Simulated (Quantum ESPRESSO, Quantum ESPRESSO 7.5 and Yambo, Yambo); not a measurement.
# Quasiparticle gap of BiTeI (1T monolayer (Janus)) in Yambo

Wanted: ground state, empty states, screening and self-energy for BiTeI (1T monolayer (Janus)).

Program: Quantum ESPRESSO 7.5 and Yambo 5.3.0. Level of theory: PBE and many-body steps on it, plane waves. Results are calculated unless marked as measured.

Most raw output is cut from this account.

## Step 1: Starting point

The cell holds 3 atoms: 1 Bi, 1 Te and 1 I. Its edges and angles: a = 4.427 Å, b = 4.427 Å, c = 16.000 Å, α = 90.0°, β = 90.0°, γ = 120.0°. Vacuum lies along c.

The structure was relaxed with PBE. The runs that relaxed it are not among those shown. Spin-orbit coupling is left out unless a step names it.

## Step 2: Ground state

This step: Quantum ESPRESSO 7.5; DFT, PBE, plane waves, norm-conserving pseudopotentials.

The ground-state density comes first.

pw.in

```
&control
  calculation = 'scf'
  prefix = 'x'
  outdir = 'o'
  pseudo_dir = 'pseudo'
/
&system
  ibrav = 0
  nat = 3
  ntyp = 3
  ecutwfc = 88.0
  nbnd = 41
  force_symmorphic = .true.
/
&electrons
  conv_thr = 1e-10
  electron_maxstep = 80
  mixing_beta = 0.5
/
ATOMIC_SPECIES
  Bi 208.98 Bi.upf
  Te 127.6 Te.upf
  I 126.9 I.upf
CELL_PARAMETERS angstrom
  4.4266797409 0.0000000003 0.0000000000
  -2.2133398707 3.8336171099 0.0000000000
  0.0000000000 0.0000000000 16.0000000000
ATOMIC_POSITIONS crystal
  Bi 0.0000000000 0.0000000000 0.5075591276
  Te 0.3333333333 0.6666666667 0.6141496707
  I 0.6666666667 0.3333333333 0.3782912017
K_POINTS automatic
  9 9 1 0 0 0
```

On the command line:

```console
OMP_NUM_THREADS=1 mpirun -n 8 pw.x -nk 8 -in pw.in > pw.out
```

Wall time 62 s (8 MPI ranks of Arm Neoverse V2, shared host); peak memory 2.1 GiB.

This step gave:

- total energy: -22464.0570 eV
- gap: 1.534 eV
- k of the valence top: 0.1111, 0.1111, 0
- k of the conduction bottom: 0, 0, 0
- least direct gap: 1.915 eV

The gap is indirect, with the least direct gap 0.38 eV higher.

## Step 3: Bands along the symmetry lines

Levels along a band path, at the cheap level, show where the edges lie and whether the meshes to come will hold them.

pw.in

```
&control
  calculation = 'bands'
  prefix = 'x'
  outdir = 'o'
  pseudo_dir = 'pseudo'
/
&system
  ibrav = 0
  nat = 3
  ntyp = 3
  ecutwfc = 88.0
  nbnd = 42
  force_symmorphic = .true.
/
&electrons
  conv_thr = 1e-9
  electron_maxstep = 80
  diago_full_acc = .true.
  diago_thr_init = 5e-6
/
ATOMIC_SPECIES
  Bi 208.98 Bi.upf
  Te 127.6 Te.upf
  I 126.9 I.upf
CELL_PARAMETERS angstrom
  4.4266797409 0.0000000003 0.0000000000
  -2.2133398707 3.8336171099 0.0000000000
  0.0000000000 0.0000000000 16.0000000000
ATOMIC_POSITIONS crystal
  Bi 0.0000000000 0.0000000000 0.5075591276
  Te 0.3333333333 0.6666666667 0.6141496707
  I 0.6666666667 0.3333333333 0.3782912017
K_POINTS crystal
  25
  0.00000000 0.00000000 0.00000000 1
  0.06250000 0.00000000 0.00000000 1
  0.12500000 0.00000000 0.00000000 1
  0.18750000 0.00000000 0.00000000 1
  0.25000000 0.00000000 0.00000000 1
  0.31250000 0.00000000 0.00000000 1
  0.37500000 0.00000000 0.00000000 1
  0.43750000 0.00000000 0.00000000 1
  0.50000000 0.00000000 0.00000000 1
  0.47916667 0.04166667 0.00000000 1
  0.45833333 0.08333333 0.00000000 1
  0.43750000 0.12500000 0.00000000 1
  0.41666666 0.16666666 0.00000000 1
  0.39583333 0.20833333 0.00000000 1
  0.37500000 0.25000000 0.00000000 1
  0.35416666 0.29166666 0.00000000 1
  0.33333333 0.33333333 0.00000000 1
  0.29166666 0.29166666 0.00000000 1
  0.25000000 0.25000000 0.00000000 1
  0.20833333 0.20833333 0.00000000 1
  0.16666666 0.16666666 0.00000000 1
  0.12500000 0.12500000 0.00000000 1
  0.08333333 0.08333333 0.00000000 1
  0.04166667 0.04166667 0.00000000 1
  0.00000000 0.00000000 0.00000000 1
```

It took 27 s on 8 MPI ranks; peak memory 1.9 GiB; 3 min of CPU time.

Numbers from this step:

| Quantity | Value |
| --- | --- |
| gap | 1.524 eV |
| k of the valence top | 0.0833, 0.0833, 0 |
| k of the conduction bottom | 0, 0, 0 |
| least direct gap | 1.889 eV |

The gap is 1.524 eV, −0.010 eV from the run before at this level.

The electronic bands at the labelled points (eV, zero at the top of the highest filled band):

```
  point  band 33  band 34  band 35  band 36  band 37  band 38  band 39  band 40
      Γ    -1.02    -0.41    -0.39    -0.39     1.52     2.26     2.26     5.11
halfway    -1.71    -1.02    -0.50    -0.29     2.16     2.88     3.21     5.48
      M    -2.17    -1.22    -0.72    -0.68     2.33     3.19     3.37     5.02
halfway    -2.39    -1.09    -0.99    -0.46     2.88     3.08     3.44     5.55
      K    -2.86    -1.11    -0.96    -0.48     2.94     3.35     3.65     6.78
halfway    -1.69    -1.05    -0.78    -0.11     2.44     2.97     3.20     5.65
      Γ    -1.02    -0.41    -0.39    -0.39     1.52     2.26     2.26     5.11
```

## Step 4: Empty states on the mesh, 6×6×1 mesh, 163 bands

The sums over transitions need many empty states on a uniform mesh; this step solves for them.

pw.in

```
&control
  calculation = 'nscf'
  prefix = 'x'
  outdir = 'o'
  pseudo_dir = 'pseudo'
/
&system
  ibrav = 0
  nat = 3
  ntyp = 3
  ecutwfc = 88.0
  nbnd = 163
  force_symmorphic = .true.
/
&electrons
  conv_thr = 1e-9
  electron_maxstep = 80
  diago_full_acc = .true.
  diago_thr_init = 5e-6
/
ATOMIC_SPECIES
  Bi 208.98 Bi.upf
  Te 127.6 Te.upf
  I 126.9 I.upf
CELL_PARAMETERS angstrom
  4.4266797409 0.0000000003 0.0000000000
  -2.2133398707 3.8336171099 0.0000000000
  0.0000000000 0.0000000000 16.0000000000
ATOMIC_POSITIONS crystal
  Bi 0.0000000000 0.0000000000 0.5075591276
  Te 0.3333333333 0.6666666667 0.6141496707
  I 0.6666666667 0.3333333333 0.3782912017
K_POINTS automatic
  6 6 1 0 0 0
```

On the command line:

```console
OMP_NUM_THREADS=1 mpirun -n 8 pw.x -nk 4 -in pw.in > pw.out
```

Elapsed: 93 s, on 8 MPI ranks; peak memory 2 GiB; 10 min of CPU time.

This step gave:

```
gap                                                           : 1.556 eV
k of the valence top                                          : 0, 0.1667, 0
k of the conduction bottom                                    : 0, 0, 0
least direct gap                                              : 1.915 eV
k points computed                                             : 7
lowest point of the top converged band, above the valence top : 33.72 eV
```

On this mesh the gap is 1.556 eV.

## Step 5: Conversion and set-up

This step: Yambo 5.3.0; conversion and set-up on PBE, plane waves, norm-conserving pseudopotentials.

The states are converted to the many-body program's format and the q mesh is built.

On the command line:

```console
(cd o/x.save; p2y > p2y.log; mv SAVE ../..); yambo > setup.log
```

## Step 6: Screening and self-energy, 6×6×1 mesh, 163 bands, screening to 108.8 eV

G0W0 replaces the xc potential by the self-energy, built once from these orbitals. Only a window of levels is corrected, while the sums run over the empty bands that the input names.

This step: G0W0 on PBE, plane waves, norm-conserving pseudopotentials.

gw1.in

```
HF_and_locXC
gw0
dyson
ppa
em1d
rim_cut
rim_w
RandQpts= 3000000
RandGvec= 100 RL
CUTGeo= "slab z"
RandGvecW= 9 RL
EXXRLvcs= 88 Ry
VXCRLvcs= 352 Ry
Chimod= "HARTREE"
% BndsRnXp
 1 | 163 |
%
NGsBlkXp= 8 Ry
% LongDrXp
 1 | 1 | 0 |
%
% GbndRnge
 1 | 163 |
%
DysSolver= "n"
ExtendOut
PPAPntXp= 27.21138 eV
% QPkrange
 2 | 2 | 35 | 38 |
 1 | 1 | 35 | 38 |
%
```

On the command line:

```console
OMP_NUM_THREADS=2 mpirun -n 4 yambo -F gw1.in -J gw1 -C gw1 > gw1.log
```

Numbers from this step:

| Item | Value |
| --- | --- |
| G0W0 gap on the points computed | 2.488 eV |
| starting gap on the mesh | 1.556 eV |
| k of the valence top | 0, 0.1667, 0 |
| k of the conduction bottom | 0, 0, 0 |
| least direct G0W0 gap on the computed points | 2.903 eV |
| Z at the valence top | 0.7551 |
| Z at the conduction bottom | 0.7695 |

The gap on the mesh goes from 1.56 eV to 2.49 eV, a correction of +0.93 eV. The start differs from the 1.53 eV found before because the two sample other k points.

Limits: finite bands, cutoff and mesh; no spin-orbit coupling. v1 is the top filled band, c1 the lowest empty one. Levels before and after the correction, in eV, zero at the valence-band top of each column:

```
           conduction bottom  valence top
Kohn-Sham               1.56         0.00
     G0W0               2.49         0.00
```

```
                    level  energy (eV)
Kohn-Sham         Γ v2-v1       -0.359
Kohn-Sham            Γ c1        1.556
Kohn-Sham            Γ c2        2.290
Kohn-Sham  (0 0.167 0) v2       -0.391
Kohn-Sham  (0 0.167 0) v1        0.000
Kohn-Sham  (0 0.167 0) c1        2.006
Kohn-Sham  (0 0.167 0) c2        2.649
     G0W0         Γ v2-v1       -0.415
     G0W0            Γ c1        2.488
     G0W0            Γ c2        3.319
     G0W0  (0 0.167 0) v2       -0.464
     G0W0  (0 0.167 0) v1        0.000
     G0W0  (0 0.167 0) c1        2.974
     G0W0  (0 0.167 0) c2        3.723
```

## Step 7: Where the time went

Times are wall times on the hardware named with each run, good to a factor of about two.

```
                          step    time  memory (GiB)
                  ground state    62 s           2.1
bands along the symmetry lines    27 s           1.9
      empty states on the mesh    93 s           2.0
```

## Step 8: What came out

```
PBE gap                              : 1.52 eV, indirect
G0W0 gap on the mesh                 : 2.49 eV
G0W0 gap over the zone (rigid shift) : 2.46 eV
GW settings                          : 6×6×1 mesh, 163 bands, screening to 108.8 eV, Godby-Needs plasmon pole
known limits                         : not at the basis limit; no spin-orbit coupling
```

G0W0 moves the gap on the mesh from 1.56 eV to 2.49 eV (+0.93 eV), with Z of 0.76 and 0.77 at the edges. The mesh misses the band edges by 0.03 eV in all; a rigid shift gives 2.46 eV for the zone. Only 2 of the mesh's irreducible points were corrected, so a valley elsewhere could overtake. The dearest step here is «screening and self-energy». Bands and cutoff are finite, so the gap is not at the basis limit. The miss can reach some tenths of an eV and take either sign; the mesh is an error of its own. In the G0W0 run levels were corrected at 2 k points alone, so a gap called «on the mesh» is the least over those, and an edge elsewhere would be missed. Where an edge is built on 6p states of lead, bismuth or thallium, scalar-relativistic gaps usually stand too wide, by a few tenths to over one eV. The many-body steps are scalar-relativistic: spin-orbit coupling is not in them.

[Paths, hosts, dates, memory and timing lines, banners, echoed tables and standing remarks are left out of the program output.]

[Logs are printed without paths, hosts, clocks, repeated set-up lines and the standing remarks that a program may print on its own settings, such as how far it seeks lower states.]

[Runs of the session that timed out or met a known fault of the program may be left out.]

[Hosts, paths, dates, database ids (printed as entryN), source tags and the programs' standing remarks are cut or masked in the printed files.]
